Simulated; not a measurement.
# From PBEsol to G0W0: AlGaN2 (heterobilayer), part 2 of 2

Aim: the quasiparticle gap of AlGaN2 (heterobilayer), starting from PBEsol.

PBEsol, then G0W0 on it, plane waves, PAW. Known limits of the many-body steps: not at the basis limit; coarse mesh for a sheet; no spin-orbit coupling.

So far. Step 2 (The PBEsol band structure): The gap is indirect, with the least direct gap 0.33 eV higher. Step 3 (G0W0 on the 6×6×1 mesh): The gap on the mesh goes from 2.04 eV to 3.79 eV, a correction of +1.75 eV. Between the two edge states, bare exchange in place of the xc potential would open the gap by 7.62 eV, and correlation takes back 5.87 eV.

## Step 3: G0W0 on the 6×6×1 mesh (continued)

Level of this step: G0W0 on PBEsol, plane waves, PAW; PAW set soft_1.

Limits: finite bands, cutoff and mesh; coarse mesh for a sheet; no spin-orbit coupling. v1 is the top filled band, c1 the lowest empty one. The levels before and after the correction (eV, zero at the valence-band top of each column):

```tsv
	conduction bottom	valence top
Kohn-Sham	2.04	0.00
G0W0	3.79	0.00
```

```tsv
	level	occupation	energy (eV)
Kohn-Sham	Γ v2-v1	2	-0.325
Kohn-Sham	Γ c1	0	2.039
Kohn-Sham	Γ c2	0	3.389
Kohn-Sham	(0.333 0.333 0) v2	2	-0.382
Kohn-Sham	(0.333 0.333 0) v1	2	0.000
Kohn-Sham	(0.333 0.333 0) c1	0	4.310
Kohn-Sham	(0.333 0.333 0) c2	0	6.218
G0W0	Γ v2-v1	2	-0.314
G0W0	Γ c1	0	3.789
G0W0	Γ c2	0	5.264
G0W0	(0.333 0.333 0) v2	2	-0.472
G0W0	(0.333 0.333 0) v1	2	0.000
G0W0	(0.333 0.333 0) c1	0	6.050
G0W0	(0.333 0.333 0) c2	0	8.085
```

The parts of the quasiparticle energy at the two band edges (eV; QP = start + Σx + Σc − Vxc):

```tsv
run	edge	start	Σx	Σc	Vxc	Z	QP
G0W0	valence top	-5.26	-20.68	2.99	-16.81	0.74	-6.13
G0W0	conduction bottom	-3.22	-7.86	-2.87	-11.61	0.81	-2.34
```

## Step 4: What spin-orbit coupling does to the gap

Spin-orbit coupling can split or shift the edges; a non-collinear run measures by how much.

This step: DFT, PBEsol with spin-orbit coupling, plane waves, PAW; PAW set soft_1.

File input.yaml:

```yaml
crystal:
  lattice:
    - [3.1433178892, 0.0, 0.0]
    - [-1.5716589446, 2.7221931442, 0.0]
    - [0.0, 0.0, 30.9]
  atoms:
    - { symbol: Ga, position: [0.3333333333, 0.6666666667, 0.4384455053] }
    - { symbol: "N", position: [0.6666666667, 0.3333333333, 0.4377998544] }
    - { symbol: Al, position: [0.3333333333, 0.6666666667, 0.5618777573] }
    - { symbol: "N", position: [0.6666666667, 0.3333333333, 0.5622001456] }
  periodic: [true, true, false]
kpoints:
  mp_grid: { grid: [9, 9, 1] }
  band_path:
    path: [[0.0, 0.0, 0.0], [0.5, 0.0, 0.0], [0.3333333333, 0.3333333333, 0.0]]
    npoints: 1
hamiltonian:
  xc: pbesol
  pseudopotentials: { kind: paw_fr, paw: { folder: soft_1 }, xc_functional: pbe }
scf:
  occupations: { method: fixed }
  n_extra_bands: 10
magnetization:
  noncollinear: true
  spin_orbit: true
output:
  eigenvalues: true
```

On the command line:

```bash
> dft run input.yaml --threads 8 --pin off --max-ram 17510MiB --backend cpu --events-out ev --progress --plain --runs-dir out
```

Numbers of over 12 decimals in the logs are rounded to 6 here.

Log:

```text
[...]
non-collinear run that drives no moment, with spin-orbit: no starting moment large enough to seed its density (crystal.atoms[].spin), no starting occupations that ask for one, no magnetisation constraint and no magnetic field, so the semilocal B_xc is pinned to zero
Crystal: 4 atoms, lattice volume = 264.403 Å³
Basis set: ecut = 420 eV, 5119 PW (Γ)
Bands: 36, of which v1, the nominal top of the filled ones, is band 26 counted from 1 (25 counted from 0)
Symmetry: 6 space group operations + 6 with time reversal
[...]
k-points: 12 of 81 (time reversal used)
Projection manifold: j_resolved (fully-relativistic pseudo-atomic orbitals)
[...]
SCF iter   1: F=—  HF=-5032.863604 eV  |F-HF|=—  |Δ(HF+E_count)|=         —  Δρ=7.66e-2  dr2=2.09e1  dr2_m=0.00e0 (ungated)  ethr=3.10e-3  |M|=0.00e0 ∫|m|=0.00e0 μB  |m|>n=0.0e0 m-floor=0.0e0 τ_xc=0.0e0  β_m=0.30  ⟨swp⟩=7.2  Hψ=2445  notcnv=0  defer=64
[...]
spin=Noncollinear: Resta preconditioning applied to the charge; magnetization (m_x, m_y, m_z) channels mix plain (no charge-response kernel on spin).
SCF iter   2: F=—  HF=-5027.261984 eV  |F-HF|=—  |Δ(HF+E_count)|=    5.60e0  Δρ=2.35e-2  dr2=1.77e0  dr2_m=0.00e0 (ungated)  ethr=3.10e-3  |M|=0.00e0 ∫|m|=0.00e0 μB  |m|>n=0.0e0 m-floor=0.0e0 τ_xc=0.0e0  β_m=0.35  ⟨swp⟩=4.9  Hψ=1252  notcnv=0  defer=71
[...]
SCF iter  10: F=-5026.777822 eV  HF=-5026.777822 eV  |F-HF|=2.23e-8  |Δ(HF+E_count)|=   8.94e-8  Δρ=3.65e-6  dr2=3.19e-8  dr2_m=0.00e0 (ungated)  ethr=3.85e-10  |M|=0.00e0 ∫|m|=0.00e0 μB  |m|>n=0.0e0 m-floor=0.0e0 τ_xc=0.0e0  ⟨swp⟩=4.0  Hψ=1402  notcnv=0
SCF 1 converged in 10 iterations: F = -5026.777822 eV  dr2 = 3.19e-8
[...]
SCF converged after 10 iterations
Magnetization: |M| = 0.0000 μB,  M = (+0.0000, +0.0000, +0.0000) μB
Absolute magnetization: 0.0000 μB (∫|m|)
  site 0: m = (+0.0000, +0.0000, +0.0000) μB, |m| = 0.0000 μB  (R = 0.75 Å)
  site 1: m = (+0.0000, +0.0000, +0.0000) μB, |m| = 0.0000 μB  (R = 0.75 Å)
  site 2: m = (+0.0000, +0.0000, +0.0000) μB, |m| = 0.0000 μB  (R = 0.75 Å)
  site 3: m = (+0.0000, +0.0000, +0.0000) μB, |m| = 0.0000 μB  (R = 0.75 Å)
Free energy (F): -5026.777822 eV
[...]
Internal energy: -5026.777822 eV  (E = F + TS)
E sigma→0 (E₀):  -5026.777822 eV
Fermi energy:    -5.259523 eV
[...]
--- Band table (eV; the first three rows and the last of 12) ---
  k-point 0: bands = [... 22 lower, -5.5950, -5.5950, -5.5858, -5.5858, -3.2211, -3.2211, -1.8706 (-1.8706°), -1.8706 (-1.8706°), ... 6 higher]
  k-point 1: bands = [... 22 lower, -6.2898, -6.2898, -5.8617, -5.8615, -2.6052, -2.6051, -1.3839 (-1.3839°), -1.3833 (-1.3833°), ... 6 higher]
  k-point 2: bands = [... 22 lower, -6.5276, -6.5276, -6.4833, -6.4831, -1.6523, -1.6507, -0.5597 (-0.5597°), -0.5561 (-0.5561°), ... 6 higher]
  k-point 11: bands = [... 22 lower, -5.6452, -5.6412, -5.2638, -5.2595, -0.9515, -0.9504, 0.9575, 0.9586, ... 6 higher]
  ° read free of the cell's end (the report's vacuum.weakly_bound_levels)
  °? not known for the slab's own: over its row's bound_up_to_ev there, or no deeper under its free states than its continued_xc_part_ev in size
```

Run time: 8.7 s. Hardware: 8 threads of Arm Neoverse V1, shared host; peak memory 1.7 GiB; 64 s of CPU time.

Numbers from this step:

```yaml
gap: 2.038 eV
valence_top_at: K
conduction_bottom_at: Γ
least_direct_gap: 2.365 eV
cell_height: 30.90 Å
thickness_between_outer_atoms: 3.844 Å
ionisation_potential_top_face: 5.255 eV
electron_affinity_top_face: 3.217 eV
```

The gap is that of PBEsol.

With spin-orbit coupling the PBEsol gap goes from 2.040 eV to 2.038 eV, a change of −0.002 eV, read at the same corners and edge points and on the mesh. Added to the G0W0 gap, 3.789 eV, it gives 3.788 eV.

## Step 5: Results

* PBEsol gap: 2.04 eV, indirect
* G0W0 gap on the mesh: 3.79 eV, from k = (0.333, 0.333, 0.000) to k = Γ
* with the spin-orbit change: 3.79 eV
* GW settings: 6×6×1 mesh, 389 empty bands, screening to 75 eV, PAW set soft_1 files
* known limits: not at the basis limit; coarse mesh for a sheet

**Reading.** G0W0 changes the gap by +1.75 eV, from 2.04 eV to 3.79 eV on the mesh: the valence edge shifts by −0.87 eV and the conduction edge by +0.88 eV on the run's own scale; in a sheet such absolute shifts are far from their band limit. Z is 0.74 and 0.81 at the edges, as usual for well-defined quasiparticles. The GW step took 82 s, about 31 times the 2.6 s of the PBEsol step. The run is at finite bands, cutoff and mesh; with a second rung (170 bands and 41 eV gave 3.60 eV, 402 bands and 75 eV 3.79 eV), a line in one over the bands estimates the limit at 3.93 eV on this mesh. The mesh in the plane is coarse for a sheet; gap and any exciton binding can still move on denser ones.

[Paths, hosts, dates, memory and timing lines, banners, echoed tables and standing remarks are left out of the program output.]

[Logs are printed without paths, hosts, clocks, repeated set-up lines and the standing remarks that a program may print on its own settings, such as how far it seeks lower states.]

[Runs of the session that timed out or met a known fault of the program may be left out.]

[Cells called generated may have been cut or substituted from an entry of the Crystallography Open Database or the Materials Project.]

[Hosts, paths, dates, database ids (printed as entryN), source tags and the programs' standing remarks are cut or masked in the printed files.]
